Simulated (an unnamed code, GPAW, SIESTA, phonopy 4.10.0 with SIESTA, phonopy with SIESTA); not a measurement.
# KW (Pm-3m): frozen phonons in the unit cell, part 2 of 2

Is this structure of KW (Pm-3m) stable at the zone centre, and do the programs agree?

unnamed code; DFT PBEsol, scalar-relativistic, plane waves, PAW (first level; the others are named where they enter).

So far. Step 5 (Tight relaxation): The pressure is down to 2.5e-5 GPa, small enough for phonons. Step 6 (Linear response in the unnamed code): The lowest optical mode at Γ lies at 192 cm⁻¹.

The structure was built from a prototype and need not be the compound's stable phase.

### 7. Forces on displaced atoms, GPAW LDA dzp

At the zone centre all cells move alike, so single atoms of the unit cell are moved, by 0.02 Å along the few directions that symmetry leaves unlike. Atomic orbitals (dzp) on a grid make a smaller and less complete basis than plane waves.

This step: DFT LDA, scalar-relativistic, numerical atomic orbitals (dzp), GPAW PAW setups (GPAW 26.7.0).

forces.py reads:

```python
import os
import numpy as np
from ase.io import read, write
from gpaw import GPAW, FermiDirac
from glob import glob
from ase.parallel import parprint, world

def calculator(label):
    return GPAW(mode='lcao', basis='dzp', h=0.14, xc='LDA', kpts={'size': (12, 12, 12), 'gamma': True},
                occupations=FermiDirac(0.1), convergence={'density': 1e-7}, maxiter=200, txt=label + '.txt')

forces = []
for name in sorted(glob('POSCAR-*')):
    atoms = read(name, format='vasp')
    atoms.calc = calculator(name.replace('POSCAR', 'disp'))
    forces.append(atoms.get_forces())
    parprint(name, 'energy', round(atoms.get_potential_energy(), 6), 'eV  largest force', round(float(abs(forces[-1]).max()), 5), 'eV/A', flush=True)
if world.rank == 0:
    np.save('forces.npy', np.array(forces))
```

POSCAR reads:

```
K  W 
 1.0000000000000000
     3.5897419706380118   -0.0000000000000000    0.0000000000000000
    -0.0000000000000000    3.5897419706380118    0.0000000000000000
     0.0000000000000000    0.0000000000000000    3.5897419706380118
 K   W  
   1   1
Direct
 -0.0000000000000000  0.0000000000000000  0.0000000000000000
  0.5000000000000000  0.5000000000000000  0.5000000000000000
```

displace.py reads:

```python
import phonopy
from phonopy.interface.calculator import read_crystal_structure, write_supercells_with_displacements

cell, info = read_crystal_structure('POSCAR', interface_mode='vasp')
ph = phonopy.Phonopy(cell, supercell_matrix=[1, 1, 1], primitive_matrix='P')
ph.generate_displacements(distance=0.02)
write_supercells_with_displacements('vasp', ph.supercell, ph.supercells_with_displacements)
ph.save('phonopy_disp.yaml')
print(len(ph.supercells_with_displacements), 'displaced supercells of', len(ph.supercell), 'atoms')
```

Command:

```console
$ python displace.py
$ mpirun -n 2 gpaw python forces.py
```

What it wrote:

```text

```

The run was cut off at its time limit.

The time allotted to this level ran out, so this level gives no phonons.

### 8. Forces on displaced atoms, SIESTA PBEsol TZP

Strictly confined atomic orbitals (TZP) keep the basis small; forces then carry an error of the basis and a ripple from the real-space grid.

This step: DFT PBEsol, numerical atomic orbitals (TZP), PseudoDojo norm-conserving pseudopotentials converted to PSML (SIESTA 5.4.2).

forces.py reads:

```python
import os
import numpy as np
from ase.io import read, write
from ase.units import Rydberg
from ase.calculators.siesta import Siesta
from ase.calculators.siesta.parameters import Species
from glob import glob

def calculator(label):
    return Siesta(label='siesta', directory=label, command='mpirun -n 2 siesta < PREFIX.fdf > PREFIX.out', xc='PBEsol', basis_set='TZP',
                  energy_shift=0.005 * Rydberg, mesh_cutoff=800 * Rydberg, spin='non-polarized', pseudo_path=os.path.abspath('pseudo'), symlink_pseudos=True,
                  species=[Species(symbol=e, basis_set='TZP', pseudopotential=e + '.psml') for e in ['K', 'W']],
                  fdf_arguments={'kgrid.MonkhorstPack': ['12 0 0 0.0', '0 12 0 0.0', '0 0 12 0.0'], 'SCF.DM.Tolerance': 1e-6, 'MaxSCFIterations': 200, 'SCF.MustConverge': True,
                                 'ElectronicTemperature': '0.1 eV', 'SCF.Mixer.Weight': 0.2, 'SCF.Mixer.History': 8, 'Diag.ParallelOverK': True,
                                 'Grid.CellSampling': ['0.5 0.5 0.0', '0.5 0.0 0.5', '0.0 0.5 0.5']})

forces = []
for name in sorted(glob('POSCAR-*')):
    atoms = read(name, format='vasp')
    atoms.calc = calculator(name.replace('POSCAR', 'disp'))
    forces.append(atoms.get_forces())
    print(name, 'energy', round(atoms.get_potential_energy(), 6), 'eV  largest force', round(float(abs(forces[-1]).max()), 5), 'eV/A', flush=True)
np.save('forces.npy', np.array(forces))
```

POSCAR is that of step 7.

displace.py is that of step 7.

Command:

```console
$ python displace.py
$ python forces.py
```

What it wrote:

```text
POSCAR-001 energy -2871.39377 eV  largest force 0.12696 eV/A
POSCAR-002 energy -2871.393758 eV  largest force 0.12696 eV/A
```

Worked out from the results:

```yaml
net_force_left_over_by_displaced_cell: 5.00e-5, 9.70e-4 eV/Å
```

The largest force component is 0.13 eV/Å.

### 9. Force constants by phonopy, SIESTA PBEsol TZP

Forces over shifts give the constants, symmetry fills in the rest, and the drift of the forces is removed so that the acoustic modes vanish at Γ.

phonons.py reads:

```python
import numpy as np
import phonopy

ph = phonopy.load('phonopy_disp.yaml', produce_fc=False, is_nac=False)
f = np.load('forces.npy')
ph.forces = f - f.mean(axis=1, keepdims=True)
ph.produce_force_constants()
ph.symmetrize_force_constants()
ph.run_qpoints([[0, 0, 0]])
print('THz', np.round(ph.qpoints.frequencies[0], 3))
ph.set_irreps([0, 0, 0], degeneracy_tolerance=0.05)
ph.show_irreps()
```

Command:

```console
$ python phonons.py
```

What it wrote:

```text
THz [-0.   -0.    0.    6.93  6.93  6.93]

-------------------------------
  Irreducible representations
-------------------------------
q-point: [0. 0. 0.]
Point group: m-3m
Point group at q-point: m-3m

Original rotation matrices:

     1         2         3         4         5         6
 --------  --------  --------  --------  --------  --------
  1  0  0  -1  0  0   0 -1  0   0  1  0  -1  0  0   1  0  0
  0  1  0   0 -1  0   1  0  0  -1  0  0   0 -1  0   0  1  0
  0  0  1   0  0 -1   0  0  1   0  0 -1   0  0  1   0  0 -1

     7         8         9        10        11        12
 --------  --------  --------  --------  --------  --------
  0  1  0   0 -1  0   1  0  0  -1  0  0   0 -1  0   0  1  0
 -1  0  0   1  0  0   0 -1  0   0  1  0  -1  0  0   1  0  0
  0  0  1   0  0 -1   0  0 -1   0  0  1   0  0 -1   0  0  1

    13        14        15        16        17        18
 --------  --------  --------  --------  --------  --------
 -1  0  0   1  0  0   0  1  0   0 -1  0   0  0  1   0  0 -1
  0  1  0   0 -1  0   1  0  0  -1  0  0   1  0  0  -1  0  0
  0  0 -1   0  0  1   0  0 -1   0  0  1   0  1  0   0 -1  0

    19        20        21        22        23        24
 --------  --------  --------  --------  --------  --------
  0  0  1   0  0 -1   0  0  1   0  0 -1   0  0  1   0  0 -1
  0 -1  0   0  1  0  -1  0  0   1  0  0   0  1  0   0 -1  0
  1  0  0  -1  0  0   0 -1  0   0  1  0  -1  0  0   1  0  0

    25        26        27        28        29        30
 --------  --------  --------  --------  --------  --------
  0  0 -1   0  0  1   0  0 -1   0  0  1   0  0 -1   0  0  1
  1  0  0  -1  0  0   0 -1  0   0  1  0  -1  0  0   1  0  0
  0 -1  0   0  1  0  -1  0  0   1  0  0   0  1  0   0 -1  0

    31        32        33        34        35        36
 --------  --------  --------  --------  --------  --------
  0  0 -1   0  0  1   0  1  0   0 -1  0   1  0  0  -1  0  0
[...]
37        38        39        40        41        42
 --------  --------  --------  --------  --------  --------
[...]
43        44        45        46        47        48
 --------  --------  --------  --------  --------  --------
[...]
Transformation matrix:

 1.000  0.000  0.000
 0.000  1.000  0.000
 0.000  0.000  1.000

Rotation matrices after transformation matrix:

     E         i        C4        S4       C4^2       sgh
 --------  --------  --------  --------  --------  --------
[...]
C4        S4       C4^2       sgh       C2        sgd
 --------  --------  --------  --------  --------  --------
[...]
C4^2       sgh       C2        sgd       C3        S6
 --------  --------  --------  --------  --------  --------
[...]
C2        sgd       C3        S6        C4        S4
 --------  --------  --------  --------  --------  --------
[...]
C3        S6        C2        sgd       C3        S6
 --------  --------  --------  --------  --------  --------
[...]
C4        S4        C3        S6        C4        S4
 --------  --------  --------  --------  --------  --------
[...]
0  1  0   0 -1  0   0  0  1   0  0 -1   0  0  1   0  0 -1
  1  0  0  -1  0  0   1  0  0  -1  0  0   0 -1  0   0  1  0

    C3        S6        C2        sgd       C3        S6
 --------  --------  --------  --------  --------  --------
  0 -1  0   0  1  0  -1  0  0   1  0  0   0 -1  0   0  1  0
  0  0  1   0  0 -1   0  0  1   0  0 -1   0  0 -1   0  0  1
 -1  0  0   1  0  0   0  1  0   0 -1  0   1  0  0  -1  0  0

    C2        sgd       C3        S6        C4        S4
 --------  --------  --------  --------  --------  --------
 -1  0  0   1  0  0   0  1  0   0 -1  0   1  0  0  -1  0  0
  0  0 -1   0  0  1   0  0 -1   0  0  1   0  0 -1   0  0  1
  0 -1  0   0  1  0  -1  0  0   1  0  0   0  1  0   0 -1  0

Character table:

  1 (  -0.000): T1u
    ( 3,   0.0) ( 3, 180.0) ( 1,   0.0) ( 1, 180.0) ( 1, 180.0) ( 1,   0.0)
    ( 1,   0.0) ( 1, 180.0) ( 1, 180.0) ( 1,   0.0) ( 1, 180.0) ( 1,   0.0)
    ( 1, 180.0) ( 1,   0.0) ( 1, 180.0) ( 1,   0.0) ( 0,   0.0) ( 0,   0.0)
    ( 1, 180.0) ( 1,   0.0) ( 0,   0.0) ( 0,   0.0) ( 1,   0.0) ( 1, 180.0)
    ( 0,   0.0) ( 0,   0.0) ( 1, 180.0) ( 1,   0.0) ( 0,   0.0) ( 0,   0.0)
    ( 1,   0.0) ( 1, 180.0) ( 0,   0.0) ( 0,   0.0) ( 1,   0.0) ( 1, 180.0)
    ( 0,   0.0) ( 0,   0.0) ( 1, 180.0) ( 1,   0.0) ( 0,   0.0) ( 0,   0.0)
    ( 1, 180.0) ( 1,   0.0) ( 0,   0.0) ( 0,   0.0) ( 1,   0.0) ( 1, 180.0)

  4 (   6.930): T1u
    ( 3,   0.0) ( 3, 180.0) ( 1,   0.0) ( 1, 180.0) ( 1, 180.0) ( 1,   0.0)
    ( 1,   0.0) ( 1, 180.0) ( 1, 180.0) ( 1,   0.0) ( 1, 180.0) ( 1,   0.0)
    ( 1, 180.0) ( 1,   0.0) ( 1, 180.0) ( 1,   0.0) ( 0,   0.0) ( 0,   0.0)
    ( 1, 180.0) ( 1,   0.0) ( 0,   0.0) ( 0,   0.0) ( 1,   0.0) ( 1, 180.0)
    ( 0,   0.0) ( 0,   0.0) ( 1, 180.0) ( 1,   0.0) ( 0,   0.0) ( 0,   0.0)
    ( 1,   0.0) ( 1, 180.0) ( 0,   0.0) ( 0,   0.0) ( 1,   0.0) ( 1, 180.0)
    ( 0,   0.0) ( 0,   0.0) ( 1, 180.0) ( 1,   0.0) ( 0,   0.0) ( 0,   0.0)
    ( 1, 180.0) ( 1,   0.0) ( 0,   0.0) ( 0,   0.0) ( 1,   0.0) ( 1, 180.0)
```

Worked out from the results:

- highest optical zone-centre mode (no LO-TO term): 231.2 cm⁻¹
- lowest optical zone-centre mode: 231.2 cm⁻¹

No LO-TO term; unit eigenvectors of the mass-weighted matrix. Modes at Γ, with each element's share of the kinetic energy:

```tsv
mode	frequency (cm⁻¹)	symmetry	K %	W %
1	0.0	T1u	18	82
2	0.0	T1u	18	82
3	0.0	T1u	18	82
4	231.2	T1u	82	18
5	231.2	T1u	82	18
6	231.2	T1u	82	18
```

The highest optical mode goes from 192 cm⁻¹ in the first level to 231 cm⁻¹ in the same cell.

### 10. The two compared: unnamed-code PBEsol and SIESTA PBEsol TZP

Both runs label their modes, so like is set beside like.

Numbers from this step:

```
root-mean-square difference : 39.2 cm⁻¹
largest difference          : 39.2 cm⁻¹
```

Optical modes, paired by symmetry label. Frequencies side by side, by row:

```tsv
q (reciprocal lattice)	mode	unnamed-code PBEsol (cm⁻¹)	SIESTA PBEsol TZP (cm⁻¹)
0 0 0	4	192	231.2
0 0 0	5	192	231.2
0 0 0	6	192	231.2
```

The largest difference on the solved modes is 39.2 cm⁻¹, 20 % of the first level's highest frequency, on a mode that goes from 192 to 231 cm⁻¹. With one functional a miss of this size is no scatter between programs: it points to the atomic-orbital basis or the pseudopotentials of the second run.

### 11. The ladder

Results are set side by side.

Optical modes at the zone centre, no LO-TO term. Levels:

```tsv
level	volume (Å³/atom)	highest (cm⁻¹)	median (cm⁻¹)	lowest optical (cm⁻¹)	imaginary modes	CPU time (s)
unnamed-code PBEsol	23.13	192	192	192	0	32.5
SIESTA PBEsol TZP	23.13	231.2	231.2	231.2	0	-
```

The highest mode spans 192.0 to 231.2 cm⁻¹ over the rows.

### 12. Results

| Property | Result |
| --- | --- |
| space group after relaxation | Pm-3m |
| volume per atom | 23.1 Å³ |
| highest and lowest optical mode, unnamed-code PBEsol | 192 and 192 cm⁻¹ |
| highest and lowest optical mode, SIESTA PBEsol TZP | 231 and 231 cm⁻¹ |
| highest optical zone-centre mode (no LO-TO term) (first level) | 192.0 cm⁻¹ |

**Reading.** With unnamed-code PBEsol the optical modes of KW at the zone centre lie at 192 cm⁻¹, so it is stable at Γ. In the first level's cell, SIESTA PBEsol TZP misses unnamed-code PBEsol by 20 % of its highest frequency (root mean square). No phonons were obtained from GPAW LDA dzp. No row of the table has an imaginary mode at the zone centre; other wavevectors were not solved. These are harmonic frequencies at zero temperature: anharmonic shifts and linewidths and thermal expansion are left out. Spin-orbit coupling is left out, which can matter for the heavy elements here. In a metal the frequencies hang on the k mesh and the smearing, most of all near Kohn anomalies. The runs are without spin polarisation, although the cell has an odd electron count or an open d or f shell, so a magnetic state was not tested. The structure is a hypothetical one, built on a prototype. The electrons are smeared by 0.1 eV in the forces, which acts like an electron temperature; in a metal or semimetal, modes can move by several per cent with it and with the k mesh.

[Host names and launcher messages were left out of these logs when they were recorded.]

[Logs are printed without paths, hosts, clocks, repeated set-up lines and the standing remarks that a program may print on its own settings, such as how far it seeks lower states.]

[Hosts, paths, dates, database ids (printed as entryN), source tags and the programs' standing remarks are cut or masked in the printed files.]
